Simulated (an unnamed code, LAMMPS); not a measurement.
# Glassy 67P2O5-20BaO-13Al2O3 (mol %) (86 atoms): from LDA to hybrid functionals, part 2 of 4

What does exact exchange change in glassy 67P2O5-20BaO-13Al2O3 (mol %) (86 atoms)?

unnamed code; Kohn-Sham DFT, PBE, PAW (set soft_2), plane waves.

The cell: 20 P, 3 Ba, 4 Al and 59 O. The quench rate of 20 K/ps far exceeds what a furnace or splat quench reaches. The starting topology of bonds comes from the classical model. Only the Γ point is sampled, in a cell whose shortest periodic width is 11 Å. No spin–orbit coupling is included.

So far. Step 3 (Plane-wave single point): The r.m.s. force component of 1.2 eV/Å and the pressure of 3.0 GPa set the scale for the differences below.

## (4) Functional HSE06

HSE06 mixes in a quarter of exact exchange at short range, which counters self-interaction, at a higher cost.

This step: Kohn-Sham DFT, HSE06, PAW (set soft_2), plane waves (unnamed code).

The input, input.yaml:

```yaml
crystal:
  lattice:
    - [10.77141, 0.0, 0.0]
    - [0.0, 10.77141, 0.0]
    - [0.0, 0.0, 10.77141]
  atoms:
    [... the 86 atom lines of step 3 ...]
kpoints:
  mp_grid: { grid: [1, 1, 1] }
hamiltonian:
  xc: hse06
scf:
  occupations: { method: fixed }
output:
  forces: true
  stress: true
  populations: true
  dos:
    method: { smearing: { sigma: 0.08 } }
    de: 0.1
    projected: { site_lists: { Al: [Al], Ba: [Ba], O: [O], P: [P] } }
  eigenvalues: true
```

Run with:

```console
dft run input.yaml --threads 4 --pin off --max-ram 8192MiB --backend cpu --events-out ev --progress --plain --runs-dir out
```

Output:

```text
Warning: output.stress: scf.convergence.dr2_threshold = 1e-7 eV (the SCF's general default) is looser than the 1.6e-9 eV advised for a printed stress (1e-10 eV for each atom of the cell: 86, of which 16 are counted). What an SCF threshold leaves in a stress goes as its square root, and in the free energy as the threshold itself, and one threshold admits the most on a small cell: [...]
Warning: output.stress: scf.exx.energy_threshold = 1e-6 eV is looser than the 1.6e-7 eV advised for a stress under a hybrid functional (1e-8 eV for each atom of the cell: 86, of which 16 are counted). Every SCF of the exchange loop can meet its threshold on dr2 while the loop round them stops early: [...]
exact exchange: scf.exx.singularity resolves to wigner_seitz, which cuts the screened interaction at the faces of the exchange supercell's Wigner-Seitz cell, so that each pair interacts once, at the shortest of its separations (the periodic images that this leaves out come, [...]
[...]
davidson cushion auto → on  (no smearing: the cushion is to keep the highest requested band from converging to the state above it; pin scf.eigensolver.cushion to override)
Crystal: 86 atoms, lattice volume = 1249.734 Å³
Basis set: ecut = 420 eV, 24303 PW (Γ), exchange–correlation on 144×144×144 points (8 copies of the dense FFT grid, shifted against one another)
Bands: 334, of which v1, the nominal top of the filled ones, is band 248 counted from 1 (247 counted from 0)
Symmetry: 1 space group operations
[...]
k-points: 1
[...]
SCF iter   1: F=—  HF=-68630.649198 eV  |F-HF|=—  |Δ(HF+E_count)|=         —  Δρ=4.19e-3  dr2=3.12e-1  ethr=1.77e-3  ⟨swp⟩=13.0  Hψ=2515  notcnv=0  reapply=1
[...]
SCF iter   4: F=—  HF=-68630.611302 eV  |F-HF|=—  |Δ(HF+E_count)|=   2.71e-3  Δρ=5.39e-4  dr2=2.44e-3  ethr=2.01e-6  ⟨swp⟩=4.0  Hψ=895  notcnv=0
SCF iter   5: F=-68630.611541 eV  HF=-68630.611465 eV  |F-HF|=7.61e-5  |Δ(HF+E_count)|=   1.63e-4  Δρ=1.65e-4  dr2=1.64e-4  ethr=4.92e-7  ⟨swp⟩=4.0  Hψ=892  notcnv=0
SCF 1 stopped early in 5 iterations: F = -68630.611541 eV  dr2 = 1.64e-4
[...]
Exchange kernel: α = 0.2500, screened, ω = 0.2079 Å⁻¹, Wigner–Seitz truncation, v(0) = 939.5260 eV·Å³, q-mesh 1×1×1, nearest image of the exchange supercell L = 10.77 Å, pair-density grid 54×54×54, without the augmentation charges, whose exchange is taken in its separable form (sized by the pseudopotential files, [...]
Frozen-core exchange: fock
SCF iter   1: F=—  HF=-68649.940619 eV  |F-HF|=—  |Δ(HF+E_count)|=         —  Δρ=7.62e-3  dr2=6.95e-1  ethr=3.30e-7  ⟨swp⟩=16.0  Hψ=2325  notcnv=0
[...]
SCF iter   6: F=—  HF=-68649.867901 eV  |F-HF|=—  |Δ(HF+E_count)|=   6.36e-4  Δρ=1.58e-4  dr2=3.76e-4  ethr=3.30e-7  ⟨swp⟩=4.0  Hψ=1027  notcnv=0
SCF iter   7: F=-68649.867808 eV  HF=-68649.867812 eV  |F-HF|=3.13e-6  |Δ(HF+E_count)|=   8.95e-5  Δρ=3.21e-5  dr2=9.62e-6  ethr=6.01e-8  ⟨swp⟩=4.0  Hψ=887  notcnv=0
SCF 2 stopped early in 7 iterations: F = -68649.867808 eV  dr2 = 9.62e-6
  Residual-converged pass: ⟨swp⟩=4.0  Hψ=1097  notcnv=0  max |occ|·‖R‖ = 5.3e-6 eV (tolerance 6.7e-6 eV)  dr2=9.81e-6  dr2_onsite=5.71e-7  max |Δocc| = 0.0e0
hybrid outer 1: dexx = +2.035e-1 eV, tail = 2.23e-4 eV
[...]
Frozen-core exchange: fock
SCF iter   1: F=—  HF=-68649.864903 eV  |F-HF|=—  |Δ(HF+E_count)|=         —  Δρ=3.90e-5  dr2=9.72e-6  ethr=2.25e-7  ⟨swp⟩=10.0  Hψ=1042  notcnv=0
[...]
SCF iter   5: F=-68649.864904 eV  HF=-68649.864904 eV  |F-HF|=3.17e-9  |Δ(HF+E_count)|=   1.16e-8  Δρ=7.30e-7  dr2=8.21e-9  ethr=4.17e-12  ⟨swp⟩=5.0  Hψ=1050  notcnv=0
SCF 3 converged in 5 iterations: F = -68649.864904 eV  dr2 = 8.21e-9
[...]
hybrid outer 2: dexx = +3.184e-6 eV, tail = 5.05e-8 eV, Δε = 1.30e-3 eV (about 2.08e-5 eV left of the loop's levels), ΔF = 1.08e-2 eV/Å (tail 8.29e-4)
the search or the solves at the SCF's close seem to have found levels that the self-consistency loop had missed (the run counts 1). By its estimate they hold under 1e-12 electrons; where the run keeps them, the occupations were computed again with them
hybrid SCF converged: 2 outer / 12 inner (+5 warm-up), last move |dexx| = 3.18e-6 eV, tail = 5.05e-8 eV
Stability not checked: this state was not tested for a lower state beside it, because the functional holds exact exchange (a hybrid, or Hartree-Fock), whose exchange loop this test does not read (fock_operator; see scf.lower_state_search)
Free energy (F): -68649.864904 eV
Frozen-core exchange: fock
[...]
Internal energy: -68649.864904 eV  (E = F + TS)
E sigma→0 (E₀):  -68649.864904 eV
Fermi energy:    3.014753 eV
[...]
Σ components = -68649.864904   (vs F -68649.864904, Δ=0.00e0)
--- Forces (eV/Å), atoms counted from 1 ---
  atom   1  P     -4.15891486     0.83631633    -0.40576181
  atom   2  P     -0.16829389    -4.12075342    -1.92715401
  atom   3  P      0.43974628    -5.19324137    -0.12842194
  atom   4  P     -0.45730570     1.04380299     0.43686265
[...]
atom  86  O      0.16135747     0.68763625     0.24792732
  max |Σ_I F_I| component: 3.95e-4 eV/Å
--- Stress (GPa, compression-positive) ---
       -2.200221       0.426143      -1.303784
        0.426142      -2.691456       0.585978
       -1.303789       0.585978      -2.161014
  P = ⅓ Tr σ = -2.3509 GPa (-23.509 kbar)
--- Band table (eV) ---
[...]
--- Löwdin populations: 86 sites ---
  site symbol       q [e]
     0      P      2.7105
     1      P      2.6381
     2      P      2.6886
[...]
85      O      6.8233
  spilling = 0.017255 (of n_electrons = 496.000000)
```

The job ended after 4.1 min (4 threads of Arm Neoverse V2, shared host; peak memory 3.6 GiB; 16 min of CPU time).

The program notes that the exchange threshold is loose for the stress and the SCF threshold is loose for the stress.

Forces differ from the reference by 340 meV/Å r.m.s., 28 % of their size; the pressure by -5.3 GPa and the gap by +1.8 eV. It took 4.1 min and 17 cycles; the reference's time can't be set against it, since the two runs asked for unlike analyses.

Numbers from this run:

```
free energy                                      : -68649.8649 eV
free energy per atom                             : -798.2542 eV/atom
SCF cycles                                       : 17
pressure                                         : -2.351 GPa
r.m.s. force component                           : 1.249 eV/Å
longest force                                    : 5.58 eV/Å
Fermi energy                                     : 3.015 eV
gap (highest filled to lowest empty level) : 4.401 eV
spilling of the projection                       : 0.01725
```

Length of the force by element and coordination:

```csv
element,coordination,atoms,mean length of the force (eV/Å),spread,least,most
Al,all,4,1.05,0.301,0.558,1.33
Al,4,3,0.989,0.322,0.558,1.33
Al,5,1,1.25,0,1.25,1.25
Ba,all,3,1.55,0.356,1.22,2.05
O,all,59,1.27,0.775,0.167,3.24
O,1,7,1.41,0.199,1.08,1.63
O,2,48,1.29,0.834,0.255,3.24
O,3,4,0.851,0.482,0.167,1.52
P,all,20,3.27,1.51,0.977,5.58
```

Löwdin charges by element and coordination (they lack the spilled electrons, 0.100 e an atom on average):

```csv
element,coordination,atoms,mean charge (e),spread,least,most
Al,all,4,1.45,0.0465,1.38,1.49
Al,4,3,1.48,0.019,1.45,1.49
Al,5,1,1.38,0,1.38,1.38
Ba,all,3,1.83,0.0088,1.82,1.84
O,all,59,-0.832,0.0688,-0.981,-0.720
O,1,7,-0.868,0.0424,-0.922,-0.788
O,2,48,-0.819,0.0662,-0.960,-0.720
O,3,4,-0.923,0.0401,-0.981,-0.868
P,all,20,2.32,0.0317,2.26,2.38
```

States in the cell by windows of 1 eV, zero at the Fermi level; the larger projections on atomic orbitals stand beside the total:

```csv
from (eV),to (eV),total,O p,P p,Ba p
-14,-13,15.0,5.9,1.4,5.6
-13,-12,20.9,7.5,2.0,9.6
-12,-11,10.1,5.9,1.9,1.8
-11,-10,8.2,5.7,1.4,0.0
-10,-9,11.7,8.3,1.3,0.0
-9,-8,17.4,12.7,2.1,0.0
-8,-7,26.2,20.6,2.4,0.1
-7,-6,39.1,33.0,2.3,0.1
-6,-5,42.5,37.0,1.7,0.2
-5,-4,45.3,40.8,1.5,0.1
-4,-3,45.8,42.3,1.3,0.1
-3,-2,45.6,42.9,1.0,0.1
-2,-1,18.3,17.1,0.6,0.0
-1,0,14.4,13.7,0.3,0.0
0,1,1.5,1.5,0.0,0.0
1,4,0.0,0.0,0.0,0.0
4,5,4.3,0.2,0.4,0.0
```

The curve was stored every 0.10 eV, coarse against its broadening of 0.08 eV, so these counts are rough.

With fixed occupations the program's Fermi level is the highest filled level; weight inside the gap is the broadening of levels at its edges.

Between -26 and -14 eV lie 122 more states.

The levels nearest the highest filled one (over half full), pooled over k-points and spins:

```csv
level less the highest filled one (eV),occupation
-0.686,2
-0.583,2
-0.561,2
-0.464,2
-0.447,2
0,2
4.40,0
4.90,0
4.99,0
5.09,0
5.26,0
5.74,0
```

## (5) Functional r2SCAN (500 eV)

The meta-GGA r2SCAN uses the kinetic energy density as well as the density and its gradient. Besides, the cutoff goes from 420 to 500 eV.

This step: Kohn-Sham DFT, r2SCAN, PAW (set soft_2), plane waves (unnamed code).

Changes to input.yaml since step 4:

```diff
@@ -10,3 +10,3 @@
 hamiltonian:
-  xc: hse06
+  xc: r2scan
 scf:
```

Output:

```text
[...]
Crystal: 86 atoms, lattice volume = 1249.734 Å³
Basis set: ecut = 500 eV, 31559 PW (Γ), exchange–correlation on 320×320×320 points (64 copies of the dense FFT grid, shifted against one another)
Bands: 334, of which v1, the nominal top of the filled ones, is band 248 counted from 1 (247 counted from 0)
Symmetry: 1 space group operations
[...]
k-points: 1
[...]
SCF iter   1: F=—  HF=-68832.860767 eV  |F-HF|=—  |Δ(HF+E_count)|=         —  Δρ=9.73e-3  dr2=1.48e0  dr2_τ=8.70e0  ethr=1.77e-3  ⟨swp⟩=7.0  Hψ=1388  notcnv=0  defer=83
[...]
SCF iter   9: F=—  HF=-68834.639134 eV  |F-HF|=—  |Δ(HF+E_count)|=   2.01e-6  Δρ=5.31e-6  dr2=3.28e-7  dr2_τ=3.99e-8  ethr=4.14e-10  ⟨swp⟩=3.0  Hψ=494  notcnv=0  defer=83
SCF iter  10: F=-68834.639135 eV  HF=-68834.639135 eV  |F-HF|=2.98e-8  |Δ(HF+E_count)|=   2.33e-7  Δρ=2.49e-6  dr2=6.93e-8  dr2_τ=9.69e-9  ethr=2.02e-11  ⟨swp⟩=30.0  Hψ=3651  notcnv=0
SCF 1 converged in 10 iterations: F = -68834.639135 eV  dr2 = 6.93e-8
[...]
SCF converged after 10 iterations
Free energy (F): -68834.639135 eV
[...]
Internal energy: -68834.639135 eV  (E = F + TS)
E sigma→0 (E₀):  -68834.639135 eV
Fermi energy:    3.828281 eV
[...]
Σ components = -68834.639135   (vs F -68834.639135, Δ=0.00e0)
--- Forces (eV/Å), atoms counted from 1 ---
  atom   1  P     -4.03319835     0.79589306    -0.39219048
  atom   2  P     -0.16065943    -4.01099977    -1.89769843
  atom   3  P      0.41603398    -5.09180499    -0.16273921
  atom   4  P     -0.46865032     1.02923189     0.43572111
[...]
atom  86  O      0.25887197     0.61331198     0.08535061
  max |Σ_I F_I| component: 6.03e-5 eV/Å
--- Stress (GPa, compression-positive) ---
       -1.816073       0.409086      -1.257576
        0.409093      -2.320439       0.604914
       -1.257609       0.604898      -1.810213
  P = ⅓ Tr σ = -1.9822 GPa (-19.822 kbar)
--- Band table (eV) ---
[...]
--- Löwdin populations: 86 sites ---
  site symbol       q [e]
     0      P      2.7095
     1      P      2.6371
     2      P      2.6855
[...]
85      O      6.8253
  spilling = 0.017122 (of n_electrons = 496.000000)
```

It took 40 s on 4 threads; peak memory 3.2 GiB; 2.6 min of CPU time.

Forces differ from the reference by 253 meV/Å r.m.s., 21 % of their size; the pressure by -5.0 GPa and the gap by +0.69 eV. It took 40 s and 10 cycles; the reference's time can't be set against it, since the two runs asked for unlike analyses.

## (6) Functional LDA

LDA has no gradient correction and tends to overbind.

This step: Kohn-Sham DFT, LDA, PAW (set soft_2), plane waves (unnamed code).

Changes to input.yaml since step 5:

```diff
@@ -10,3 +10,3 @@
 hamiltonian:
-  xc: r2scan
+  xc: lda
 scf:
```

Output:

```text
[...]
Crystal: 86 atoms, lattice volume = 1249.734 Å³
Basis set: ecut = 420 eV, 24303 PW (Γ)
Bands: 334, of which v1, the nominal top of the filled ones, is band 248 counted from 1 (247 counted from 0)
Symmetry: 1 space group operations
[...]
k-points: 1
[...]
SCF iter   1: F=—  HF=-66713.103384 eV  |F-HF|=—  |Δ(HF+E_count)|=         —  Δρ=1.19e-2  dr2=1.64e0  ethr=1.77e-3  ⟨swp⟩=7.0  Hψ=1384  notcnv=0  defer=83
[...]
SCF iter   9: F=—  HF=-66712.596322 eV  |F-HF|=—  |Δ(HF+E_count)|=   1.96e-6  Δρ=1.03e-5  dr2=1.19e-6  ethr=5.86e-10  ⟨swp⟩=3.0  Hψ=486  notcnv=0  defer=84
SCF iter  10: F=-66712.596322 eV  HF=-66712.596322 eV  |F-HF|=6.91e-8  |Δ(HF+E_count)|=   7.32e-8  Δρ=2.45e-6  dr2=9.75e-8  ethr=2.02e-11  ⟨swp⟩=28.0  Hψ=3688  notcnv=0
SCF 1 converged in 10 iterations: F = -66712.596322 eV  dr2 = 9.75e-8
[...]
SCF converged after 10 iterations
Free energy (F): -66712.596322 eV
[...]
Internal energy: -66712.596322 eV  (E = F + TS)
E sigma→0 (E₀):  -66712.596322 eV
Fermi energy:    3.837676 eV
[...]
Σ components = -66712.596322   (vs F -66712.596322, Δ=0.00e0)
--- Forces (eV/Å), atoms counted from 1 ---
  atom   1  P     -3.81370984     0.81710905    -0.33798849
  atom   2  P     -0.15134878    -3.82741091    -1.76157812
  atom   3  P      0.37611776    -4.88105831    -0.15535500
  atom   4  P     -0.36396411     0.99420176     0.37822829
[...]
atom  86  O      0.29161797     0.47462777     0.10845841
  max |Σ_I F_I| component: 2.23e-4 eV/Å
--- Stress (GPa, compression-positive) ---
       -3.621707       0.375642      -1.150999
        0.375642      -4.279343       0.469210
       -1.150999       0.469210      -3.628799
  P = ⅓ Tr σ = -3.8433 GPa (-38.433 kbar)
--- Band table (eV) ---
[...]
--- Löwdin populations: 86 sites ---
  site symbol       q [e]
     0      P      2.8128
     1      P      2.7414
     2      P      2.7895
[...]
85      O      6.7733
  spilling = 0.017659 (of n_electrons = 496.000000)
```

It took 17 s on 4 threads; peak memory 1.4 GiB.

Forces differ from the reference by 240 meV/Å r.m.s., 20 % of their size; the pressure by -6.8 GPa and the gap by -0.065 eV.

## (7) Functional PBE0

PBE0 mixes in a quarter of exact exchange at all ranges.

This step: Kohn-Sham DFT, PBE0, PAW (set soft_2), plane waves (unnamed code).

Changes to input.yaml since step 6:

```diff
@@ -10,3 +10,3 @@
 hamiltonian:
-  xc: lda
+  xc: pbe0
 scf:
```

Output:

```text
[...]
Crystal: 86 atoms, lattice volume = 1249.734 Å³
Basis set: ecut = 420 eV, 24303 PW (Γ), exchange–correlation on 144×144×144 points (8 copies of the dense FFT grid, shifted against one another)
Bands: 334, of which v1, the nominal top of the filled ones, is band 248 counted from 1 (247 counted from 0)
Symmetry: 1 space group operations
[...]
k-points: 1
[...]
SCF iter   1: F=—  HF=-68630.651098 eV  |F-HF|=—  |Δ(HF+E_count)|=         —  Δρ=4.18e-3  dr2=3.11e-1  ethr=1.77e-3  ⟨swp⟩=13.0  Hψ=2515  notcnv=0  reapply=1
[...]
SCF iter   4: F=—  HF=-68630.613403 eV  |F-HF|=—  |Δ(HF+E_count)|=   2.71e-3  Δρ=5.38e-4  dr2=2.44e-3  ethr=2.01e-6  ⟨swp⟩=4.0  Hψ=895  notcnv=0
SCF iter   5: F=-68630.613644 eV  HF=-68630.613568 eV  |F-HF|=7.61e-5  |Δ(HF+E_count)|=   1.65e-4  Δρ=1.65e-4  dr2=1.64e-4  ethr=4.92e-7  ⟨swp⟩=4.0  Hψ=892  notcnv=0
SCF 1 stopped early in 5 iterations: F = -68630.613644 eV  dr2 = 1.64e-4
[...]
Frozen-core exchange: fock
SCF iter   1: F=—  HF=-68656.157673 eV  |F-HF|=—  |Δ(HF+E_count)|=         —  Δρ=7.31e-3  dr2=6.52e-1  ethr=3.30e-7  ⟨swp⟩=16.0  Hψ=2325  notcnv=0
[...]
SCF iter   6: F=—  HF=-68656.155176 eV  |F-HF|=—  |Δ(HF+E_count)|=   7.17e-4  Δρ=1.20e-4  dr2=1.70e-4  ethr=3.30e-7  ⟨swp⟩=4.0  Hψ=1007  notcnv=0
SCF iter   7: F=-68656.155124 eV  HF=-68656.155130 eV  |F-HF|=5.90e-6  |Δ(HF+E_count)|=   4.58e-5  Δρ=3.51e-5  dr2=2.01e-5  ethr=3.21e-8  ⟨swp⟩=4.0  Hψ=944  notcnv=0
SCF 2 stopped early in 7 iterations: F = -68656.155124 eV  dr2 = 2.01e-5
[...]
hybrid outer 1: dexx = +2.654e-1 eV, tail = 2.72e-4 eV
Frozen-core exchange: fock
SCF iter   1: F=—  HF=-68656.152483 eV  |F-HF|=—  |Δ(HF+E_count)|=         —  Δρ=5.02e-5  dr2=1.93e-5  ethr=2.74e-7  ⟨swp⟩=10.0  Hψ=1017  notcnv=0
[...]
SCF iter   5: F=—  HF=-68656.152484 eV  |F-HF|=—  |Δ(HF+E_count)|=   1.56e-7  Δρ=1.94e-6  dr2=3.00e-8  ethr=6.89e-12  ⟨swp⟩=16.0  Hψ=1423  notcnv=0
SCF iter   6: F=-68656.152484 eV  HF=-68656.152484 eV  |F-HF|=2.04e-9  |Δ(HF+E_count)|=   8.18e-9  Δρ=4.73e-7  dr2=2.59e-9  ethr=5.90e-12  ⟨swp⟩=4.0  Hψ=972  notcnv=0
SCF 3 converged in 6 iterations: F = -68656.152484 eV  dr2 = 2.59e-9
[...]
Free energy (F): -68656.152484 eV
Frozen-core exchange: fock
[...]
Internal energy: -68656.152484 eV  (E = F + TS)
E sigma→0 (E₀):  -68656.152484 eV
Fermi energy:    2.605954 eV
[...]
Σ components = -68656.152484   (vs F -68656.152484, Δ=0.00e0)
--- Forces (eV/Å), atoms counted from 1 ---
  atom   1  P     -4.16089975     0.83827923    -0.40696259
  atom   2  P     -0.16919449    -4.12232605    -1.93257345
  atom   3  P      0.43609235    -5.19612563    -0.13088009
  atom   4  P     -0.46208846     1.04824438     0.43463311
[...]
atom  86  O      0.15823488     0.68747195     0.25075457
  max |Σ_I F_I| component: 2.40e-4 eV/Å
--- Stress (GPa, compression-positive) ---
       -2.273309       0.422458      -1.301076
        0.422457      -2.765471       0.585079
       -1.301084       0.585080      -2.237171
  P = ⅓ Tr σ = -2.4253 GPa (-24.253 kbar)
--- Band table (eV) ---
[...]
--- Löwdin populations: 86 sites ---
  site symbol       q [e]
     0      P      2.7100
     1      P      2.6376
     2      P      2.6881
[...]
85      O      6.8234
  spilling = 0.017244 (of n_electrons = 496.000000)
```

Run time: 4.1 min. Hardware: 4 threads; peak memory 3.6 GiB; 16 min of CPU time.

Forces differ from the reference by 343 meV/Å r.m.s., 28 % of their size; the pressure by -5.4 GPa and the gap by +2.6 eV. It took 4.1 min and 18 cycles; the reference's time can't be set against it, since the two runs asked for unlike analyses.

## (8) Functional PBEsol

PBEsol restores the gradient expansion of exchange for slowly varying densities and usually gives shorter bonds in solids than PBE.

This step: Kohn-Sham DFT, PBEsol, PAW (set soft_2), plane waves (unnamed code).

Changes to input.yaml since step 7:

```diff
@@ -10,3 +10,3 @@
 hamiltonian:
-  xc: pbe0
+  xc: pbesol
 scf:
```

Output:

```text
[...]
Crystal: 86 atoms, lattice volume = 1249.734 Å³
Basis set: ecut = 420 eV, 24303 PW (Γ), exchange–correlation on 144×144×144 points (8 copies of the dense FFT grid, shifted against one another)
Bands: 334, of which v1, the nominal top of the filled ones, is band 248 counted from 1 (247 counted from 0)
Symmetry: 1 space group operations
[...]
k-points: 1
[...]
SCF iter   1: F=—  HF=-67618.462900 eV  |F-HF|=—  |Δ(HF+E_count)|=         —  Δρ=1.06e-2  dr2=1.13e0  ethr=1.77e-3  ⟨swp⟩=7.0  Hψ=1352  notcnv=0  defer=83
[...]
SCF iter   9: F=—  HF=-67618.140504 eV  |F-HF|=—  |Δ(HF+E_count)|=   2.76e-6  Δρ=7.86e-6  dr2=6.73e-7  ethr=3.49e-10  ⟨swp⟩=3.0  Hψ=483  notcnv=0  defer=84
SCF iter  10: F=-67618.140505 eV  HF=-67618.140505 eV  |F-HF|=6.93e-8  |Δ(HF+E_count)|=   1.42e-7  Δρ=1.97e-6  dr2=5.23e-8  ethr=2.02e-11  ⟨swp⟩=27.0  Hψ=3662  notcnv=0
SCF 1 converged in 10 iterations: F = -67618.140505 eV  dr2 = 5.23e-8
[...]
SCF converged after 10 iterations
Free energy (F): -67618.140505 eV
[...]
Internal energy: -67618.140505 eV  (E = F + TS)
E sigma→0 (E₀):  -67618.140505 eV
Fermi energy:    4.129706 eV
[...]
Σ components = -67618.140505   (vs F -67618.140505, Δ=0.00e0)
--- Forces (eV/Å), atoms counted from 1 ---
  atom   1  P     -3.76735929     0.83836071    -0.33724369
  atom   2  P     -0.14239298    -3.81737446    -1.71054975
  atom   3  P      0.38678079    -4.87047583    -0.15886785
  atom   4  P     -0.31101846     0.99684072     0.36827964
[...]
atom  86  O      0.44801461     0.49100684    -0.15907934
  max |Σ_I F_I| component: 4.82e-5 eV/Å
--- Stress (GPa, compression-positive) ---
        0.436018       0.410887      -1.146165
        0.410885      -0.261814       0.508134
       -1.146169       0.508135       0.449841
  P = ⅓ Tr σ = 0.2080 GPa (2.080 kbar)
--- Band table (eV) ---
[...]
--- Löwdin populations: 86 sites ---
  site symbol       q [e]
     0      P      2.8023
     1      P      2.7303
     2      P      2.7794
[...]
85      O      6.7816
  spilling = 0.017551 (of n_electrons = 496.000000)
```

Run time: 17 s. Hardware: 4 threads; peak memory 1.5 GiB; 66 s of CPU time.

Forces differ from the reference by 85 meV/Å r.m.s., 7.0 % of their size; the pressure by -2.8 GPa and the gap by -0.034 eV.

[end of part 2 of 4]

[Logs are printed without paths, hosts, clocks, repeated set-up lines and the standing remarks that a program may print on its own settings, such as how far it seeks lower states.]

[Hosts, paths, dates, database ids (printed as entryN), source tags and the programs' standing remarks are cut or masked in the printed files.]
